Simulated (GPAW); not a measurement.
## STM contrast on Mg/W(110)

Aim: Tersoff-Hamann images of Mg/W(110) at several biases.

Calculated with GPAW 26.7.0; GPAW, PAW setups; slab in vacuum, relaxation, in the first sound run; inputs show where later runs differ.

Report form: the programs' logs are mostly left out.

### Step 1. The structure

The cell holds 5 atoms: 4 W and 1 Mg. Cell: a = 2.737 Å, b = 2.737 Å, c = 27.465 Å, α = 90.0°, β = 90.0°, γ = 70.5°. Vacuum lies along c.

### Step 2. Relaxation

Forces are removed first; all later runs use this geometry. The lowest 2 atoms are held at bulk positions and keep their forces.

The input, run.py:

```python
import json
import numpy as np
from ase import Atoms
from ase.constraints import FixAtoms
from ase.optimize import BFGS
from gpaw import GPAW, PW

slab = Atoms(
    ['W', 'W', 'W', 'W', 'Mg'],
    positions=[
        [0.00000, 0.00000, 9.00000],
        [2.23446, -0.00000, 11.23446],
        [0.00000, 0.00000, 13.46891],
        [2.23446, -0.00000, 15.70337],
        [0.00000, 0.00000, 18.46481]],
    cell=[[2.23446, -1.58, 0.0], [2.23446, 1.58, 0.0], [0.0, 0.0, 27.46481]],
    pbc=[True, True, False])

slab.calc = GPAW(mode=PW(400), xc='PBE', kpts={'size': (12, 12, 1), 'gamma': True},
                 occupations={'name': 'fermi-dirac', 'width': 0.1}, nbands='200%',
                 convergence={'density': 1e-05}, maxiter=200,
                 poissonsolver={'dipolelayer': 'xy'},
                 symmetry={'tolerance': 1e-3, 'extra_ids': [1, 1, 0, 0, 0]}, txt='slab.txt')
result = {}
slab.set_constraint(FixAtoms([0, 1]))
path = []
opt = BFGS(slab, maxstep=0.2)
opt.attach(lambda: path.append((slab.get_potential_energy(), slab.positions.tolist(), slab.get_forces().tolist())))
result['relaxed'] = bool(opt.run(fmax=0.03, steps=40))
result['path'] = path
energy = slab.get_potential_energy()
fermi = slab.calc.get_fermi_level()
v = slab.calc.get_electrostatic_potential().mean((0, 1)) - fermi
n = slab.calc.get_pseudo_density().mean((0, 1))
L = slab.cell[2, 2]
z = np.arange(len(v)) * L / len(v)
low, high = slab.positions[:, 2].min(), slab.positions[:, 2].max()
below, above = np.interp([low - 6.8, high + 6.8], z, v)
slopes = [np.interp(x, z, np.gradient(v, z)) for x in (low - 6.8, high + 6.8)]
eps = np.array([[slab.calc.get_eigenvalues(k, s) for k in range(len(slab.calc.get_ibz_k_points()))]
                for s in range(slab.calc.get_number_of_spins())]) - fermi
top, bottom = eps[eps < 0].max(), eps[eps > 0].min()
dipole = slab.get_dipole_moment()[2]
print(f'energy {energy:.4f} eV, Fermi level {fermi:.4f} eV, dipole {dipole:.5f} e A')
print(f'potential 6.8 A off the faces, from the Fermi level: lower {below:.4f} eV, upper {above:.4f} eV')
print(f'slope of the potential there: lower {slopes[0]:.5f}, upper {slopes[1]:.5f} eV/A')
print(f'nearest levels on the mesh: {top:.4f} and {bottom:.4f} eV')
print('magnetic moment', round(slab.get_magnetic_moment(), 3))
result.update(energy=energy, fermi=fermi, dipole=dipole, below=below, above=above, slopes=slopes, edges=[top, bottom],
              z=z.tolist(), v=v.tolist(), n=n.tolist(), positions=slab.positions.tolist(),
              forces=slab.get_forces(apply_constraint=False).tolist(), moments=slab.get_magnetic_moments().tolist())
json.dump(result, open('result.json', 'w'))
```

The run is started by

```console
> OMP_NUM_THREADS=1 OPENBLAS_NUM_THREADS=1 python run.py
```

Elapsed: 63 min, on 1 thread of Arm Neoverse V1, shared host; peak memory 0.36 GiB.

Relaxation path:

```
step  energy less that of the first step (eV)  largest force (eV/Å)
   1                                   0.0000                0.6922
   2                                  -0.0138                0.6755
   3                                  -0.1037                0.6790
   4                                  -0.1211                0.2783
   5                                  -0.1241                0.2055
   6                                  -0.1264                0.2168
   7                                  -0.1309                0.2220
   8                                  -0.1380                0.2972
   9                                  -0.1450                0.3550
  10                                  -0.1490                0.2652
  11                                  -0.1504                0.1176
  12                                  -0.1509                0.0420
  13                                  -0.1510                0.0063
```

The atoms that moved most (Å):

```
atom     dx     dy      dz  length
 Mg5  0.000  0.000  -0.312   0.312
  W3  0.000  0.000   0.032   0.032
  W4  0.000  0.000   0.027   0.027
```

Final coordinates:

```cif
data_structure
_symmetry_space_group_name_H-M 'P 1'
_symmetry_Int_Tables_number 1
_cell_length_a 2.7366
_cell_length_b 2.7366
_cell_length_c 27.4648
_cell_angle_alpha 90.000
_cell_angle_beta 90.000
_cell_angle_gamma 70.529
_cell_volume 193.93
loop_
_atom_site_label
_atom_site_type_symbol
_atom_site_fract_x
_atom_site_fract_y
_atom_site_fract_z
_atom_site_occupancy
W1 W 0.00000 0.00000 0.32769 1
W2 W 0.50000 0.50000 0.40905 1
W3 W 0.00000 0.00000 0.49156 1
W4 W 0.50000 0.50000 0.57275 1
Mg5 Mg 0.00000 0.00000 0.66096 1
```

Numbers from this step:

```
dipole along the normal                    : 0.03414 e·Å
levels nearest the Fermi level on the mesh : -0.03494, 0.004940 eV from the Fermi level
upper work function                        : 4.007 eV
lower work function                        : 4.878 eV
```

The electrostatic potential energy of an electron (without an applied field's), less the Fermi level, planar mean oscillates, so the rows of the table below give means over windows of 2.25 Å about each position, cut where the curve ends. Its maxima inside the range that stand out by 2 % of the span (Å: eV): 10.1: -2.75, 12.3: -2.58, 14.6: -2.68, 17.1: -0.123. Its minima: 9.0: -29.3, 11.3: -29.7, 13.5: -29.7, 15.8: -29.1, 18.1: -12.8.

The electrostatic potential energy of an electron (without an applied field's), less the Fermi level, planar mean by z; means over each step:

z (Å), electrostatic potential energy of an electron (without an applied field's), less the Fermi level, planar mean (eV) and a bar from the least value:
```
     1.12        4.8 ##############################
     3.38        4.9 ##############################
     5.62        4.8 ##############################
     7.88       -5.3 ##############
    10.12      -14.7 
    12.38      -14.4 
    14.62      -14.6 
    16.88       -8.6 #########
    19.12       -2.6 ##################
    21.38        3.9 #############################
    23.62        4.0 #############################
    25.88        4.0 #############################
```

The pseudo valence density, planar mean oscillates, so the rows of the table below give means over windows of 2.25 Å about each position, cut where the curve ends. Its maxima inside the range that stand out by 2 % of the span (Å: e/Å³): 9.0: 1.86, 11.2: 1.81, 13.5: 1.85, 15.7: 1.83, 18.2: 1.85. Its minima: 10.1: 0.356, 12.4: 0.342, 14.6: 0.357, 17.4: 0.170.

Pseudo valence density, planar mean against z; means over each step:

```
z (Å)  pseudo valence density, planar mean (e/Å³)
 3.38                                      7.7e-6
 5.62                                     0.00203
 7.88                                       0.440
10.12                                       0.891
12.38                                       0.870
14.62                                       0.895
16.88                                       0.629
19.12                                       0.425
21.38                                     0.00243
23.62                                      1.5e-5
```

The relaxation lowered the energy of the cell by 0.151 eV (energies extrapolated to zero smearing; the optimiser's log prints free energies). The largest force left on a free atom is 0.0063 eV/Å.

### Step 3. The slab's potential

The work function is the vacuum plateau of the electrostatic potential less the Fermi level; a dipole layer lets the two faces have plateaus of their own.

This step: GPAW, PAW setups; slab in vacuum (GPAW 26.7.0).

Changes to run.py since step 2:

```diff
@@ -3,4 +3,3 @@
 from ase import Atoms
-from ase.constraints import FixAtoms
-from ase.optimize import BFGS
+from ase.dft.stm import STM
 from gpaw import GPAW, PW
@@ -12,5 +11,5 @@
         [2.23446, -0.00000, 11.23446],
-        [0.00000, 0.00000, 13.46891],
-        [2.23446, -0.00000, 15.70337],
-        [0.00000, 0.00000, 18.46481]],
+        [0.00000, 0.00000, 13.50065],
+        [2.23446, -0.00000, 15.73055],
+        [0.00000, 0.00000, 18.15307]],
     cell=[[2.23446, -1.58, 0.0], [2.23446, 1.58, 0.0], [0.0, 0.0, 27.46481]],
@@ -22,10 +21,4 @@
                  poissonsolver={'dipolelayer': 'xy'},
-                 symmetry={'tolerance': 1e-3, 'extra_ids': [1, 1, 0, 0, 0]}, txt='slab.txt')
+                 symmetry={'tolerance': 1e-3}, txt='slab.txt')
 result = {}
-slab.set_constraint(FixAtoms([0, 1]))
-path = []
-opt = BFGS(slab, maxstep=0.2)
-opt.attach(lambda: path.append((slab.get_potential_energy(), slab.positions.tolist(), slab.get_forces().tolist())))
-result['relaxed'] = bool(opt.run(fmax=0.03, steps=40))
-result['path'] = path
 energy = slab.get_potential_energy()
@@ -51,2 +44,16 @@
               forces=slab.get_forces(apply_constraint=False).tolist(), moments=slab.get_magnetic_moments().tolist())
+
+# Images need the states of the whole zone, up to time reversal
+slab.calc = slab.calc.fixed_density(symmetry={'point_group': False}, txt='states.txt', nbands='260%',
+                                    convergence={'bands': 'CBM+0.8'})
+stm = STM(slab)
+result['stm'] = []
+for bias in [-0.5, 0.5]:
+    height = high + 3.0
+    current = stm.get_averaged_current(bias, height)
+    x, y, h = stm.scan(bias, current)
+    i, f = divmod(height / L * stm.ldos.shape[2], 1)
+    I = abs((1 - f) * stm.ldos[:, :, int(i)] + f * stm.ldos[:, :, int(i) + 1])
+    print(f'bias {bias} V: mean current at 3.0 A {current:.4e}, corrugation {np.ptp(h):.4f} A')
+    result['stm'].append(dict(bias=bias, current=current, h=(h - high).tolist(), I=I.tolist()))
 json.dump(result, open('result.json', 'w'))
```

Wall time 9.8 min (1 thread); peak memory 0.83 GiB.

This step gave:

```
dipole along the normal                    : 0.03412 e·Å
levels nearest the Fermi level on the mesh : -0.03496, 0.004928 eV from the Fermi level
corrugation -0.5                           : 0.005319 Å
corrugation 0.5                            : 0.02121 Å
```

The electrostatic potential energy of an electron (without an applied field's), less the Fermi level, planar mean oscillates, so the rows of the table below give means over windows of 2.25 Å about each position, cut where the curve ends. Its maxima inside the range that stand out by 2 % of the span (Å: eV): 10.1: -2.75, 12.3: -2.58, 14.6: -2.68, 17.1: -0.123. Its minima: 9.0: -29.3, 11.3: -29.7, 13.5: -29.7, 15.8: -29.1, 18.1: -12.8.

Electrostatic potential energy of an electron (without an applied field's), less the Fermi level, planar mean against z; means over each step:

```
z (Å)  electrostatic potential energy of an electron (without an applied field's), less the Fermi level, planar mean (eV)
 1.12                                                                                                                4.84
 3.38                                                                                                                4.88
 5.62                                                                                                                4.82
 7.88                                                                                                               -5.31
10.12                                                                                                               -14.7
12.38                                                                                                               -14.4
14.62                                                                                                               -14.6
16.88                                                                                                               -8.64
19.12                                                                                                               -2.65
21.38                                                                                                                3.92
23.62                                                                                                                4.01
25.88                                                                                                                4.01
```

The pseudo valence density, planar mean oscillates, so the rows of the table below give means over windows of 2.25 Å about each position, cut where the curve ends. Its maxima inside the range that stand out by 2 % of the span (Å: e/Å³): 9.0: 1.86, 11.2: 1.81, 13.5: 1.85, 15.7: 1.83, 18.2: 1.85. Its minima: 10.1: 0.356, 12.4: 0.342, 14.6: 0.357, 17.4: 0.170.

The pseudo valence density, planar mean by z; means over each step:

z (Å), pseudo valence density, planar mean (e/Å³) and a bar:
```
     3.38       0.00 
     5.62       0.00 
     7.88       0.44 ###############
    10.12       0.89 ##############################
    12.38       0.87 #############################
    14.62       0.89 ##############################
    16.88       0.63 #####################
    19.12       0.42 ##############
    21.38       0.00 
    23.62       0.00
```

The tip height over the top atom is 3.00 Å all over the map of a1 and a2.

Local density of states summed over the bias window over a1 and a2. Sample bias -0.5 V, constant height 3.0 Å over the top atom.

Ten even steps from '_' (1.87 × 1e-4 arbitrary) to '@' (1.89 × 1e-4 arbitrary):
```
@@@@@@##**++==--==++**####%%
@@@@##++++++------==++++**##
%%##++--::----....--====++##
##**++::..........::--==++**
++++++--..____..::::::--==++
====----..______..::....--==
------......______......----
====--....::..______..----==
++++==--::::::..____..--++++
##**++==--::..........::++**
%%##++====--....----::--++##
@@##**++++==------++++++##@@
@@%%####**++==--==++**##@@@@
@@@@@@%%##++==--==++##%%@@@@
```
Columns: a1 from 0 to 0.929; rows upwards: a2 from 0 to 0.929.

Tip height over the top atom over a1 and a2. Sample bias 0.5 V, constant current at the mean current 3.0 Å over the top atom.

Ten even steps from '_' (2.990 Å) to '@' (3.011 Å):
```
@@@@%%##**++======++**##%%@@
@@%%%%##**==------==++**##%%
######**==--::::::--==++**##
******==--::......::--==++**
++++==--::....____..::--==++
====--::....________..::--==
====--::..__________..::--==
====--::..________....::--==
++++==--::..____....::--==++
****++==--::......::--==****
####**++==--::::::--==**####
@@%%##**++==------==**##%%%%
@@@@%%##**++======++**##%%@@
@@@@@@##**++======++**##@@@@
```
Columns: a1 from 0 to 0.929; rows upwards: a2 from 0 to 0.929.

Local density of states summed over the bias window over a1 and a2. Sample bias 0.5 V, constant height 3.0 Å over the top atom.

Ten even steps from '_' (2.98 × 1e-4 arbitrary) to '@' (3.11 × 1e-4 arbitrary):
```
@@@@%%##**++==--====++##%%@@
%%%%##**++==------==++**##%%
####**++==--::::::--==++**##
****++==--::......::--==++++
++++==--::....____..::--====
====--::....________..::--==
==----::..__________..::----
====--::..________....::--==
++====--::..____....::--==++
**++++==--::......::--==++**
####**++==--::::::--==++**##
%%%%##**++==------==++**##%%
@@@@%%##++====--==++**##%%@@
@@@@%%##**++======++**##%%@@
```
Columns: a1 from 0 to 0.929; rows upwards: a2 from 0 to 0.929.

Force by atom:

```
atom  x (eV/Å)  y (eV/Å)  z (eV/Å)   size
  W1     0.000     0.000     0.374  0.374
  W2     0.000     0.000    -0.376  0.376
  W3     0.000     0.000     0.002  0.002
  W4     0.000     0.000     0.006  0.006
 Mg5     0.000     0.000    -0.006  0.006
```

The potential is flat to 5.6e-5 eV/Å where it is read, so the vacuum is wide enough.

### Step 4. A changed run

One more run, with changed settings.

Changes to run.py since step 3:

```diff
@@ -3,4 +3,4 @@
 from ase import Atoms
-from ase.dft.stm import STM
 from gpaw import GPAW, PW
+from gpaw.external import ConstantElectricField
 
@@ -19,4 +19,5 @@
                  occupations={'name': 'fermi-dirac', 'width': 0.1}, nbands='200%',
-                 convergence={'density': 1e-05}, maxiter=200,
+                 convergence={'density': 1e-05}, maxiter=75,
                  poissonsolver={'dipolelayer': 'xy'},
+                 external=ConstantElectricField(1.5, [0, 0, 1]),
                  symmetry={'tolerance': 1e-3}, txt='slab.txt')
@@ -44,16 +45,2 @@
               forces=slab.get_forces(apply_constraint=False).tolist(), moments=slab.get_magnetic_moments().tolist())
-
-# Images need the states of the whole zone, up to time reversal
-slab.calc = slab.calc.fixed_density(symmetry={'point_group': False}, txt='states.txt', nbands='260%',
-                                    convergence={'bands': 'CBM+0.8'})
-stm = STM(slab)
-result['stm'] = []
-for bias in [-0.5, 0.5]:
-    height = high + 3.0
-    current = stm.get_averaged_current(bias, height)
-    x, y, h = stm.scan(bias, current)
-    i, f = divmod(height / L * stm.ldos.shape[2], 1)
-    I = abs((1 - f) * stm.ldos[:, :, int(i)] + f * stm.ldos[:, :, int(i) + 1])
-    print(f'bias {bias} V: mean current at 3.0 A {current:.4e}, corrugation {np.ptp(h):.4f} A')
-    result['stm'].append(dict(bias=bias, current=current, h=(h - high).tolist(), I=I.tolist()))
 json.dump(result, open('result.json', 'w'))
```

The job ended after 11 min (1 thread; peak memory 0.56 GiB).

The run finished. A setting was moved off its sound value on purpose, so it serves as a test and not as the result.

The fault put into the input: a field far too strong (field = 1.5).

Side by side:

```
                     quantity  this run  sound run  difference
dipole along the normal (e·Å)   0.94948   0.034123       0.915
```

The two runs differ clearly in the dipole along the normal: 0.949 e·Å against 0.0341 e·Å.

### Step 5. What came out

| Quantity | Value |
| --- | --- |
| work function, upper and lower face | 4.007 and 4.878 eV |
| dipole along the normal | 0.0341 e Å |
| corrugation at -0.5 V | 0.00532 Å |
| corrugation at 0.5 V | 0.0212 Å |

In words: In GPAW's constant-current maps the tip height varies by under 0.05 Å at every bias shown (0.021 Å at most), which is near the numerical ripple of the maps: an s-wave tip would see an almost flat surface. Negative sample bias images filled states, positive bias empty ones. The two faces differ by 0.87 eV, the step that the slab's dipole makes (e p/(ε0 A) gives 0.87 eV), so the dipole layer is needed. The images are of Tersoff-Hamann type: an s-wave tip, no tip-sample forces, heights closer than in a microscope. The cell of 7.06 Å² holds one Mg, started on one chosen site; other sites and coverages weren't tried. The in-plane lattice was kept as typed, which isn't the functional's own and leaves some strain; spin-orbit coupling and temperature are left out.

[Logs are printed without paths, hosts, clocks, repeated set-up lines and the standing remarks that a program may print on its own settings, such as how far it seeks lower states.]

[Hosts, paths, dates, database ids (printed as entryN), source tags and the programs' standing remarks are cut or masked in the printed files.]
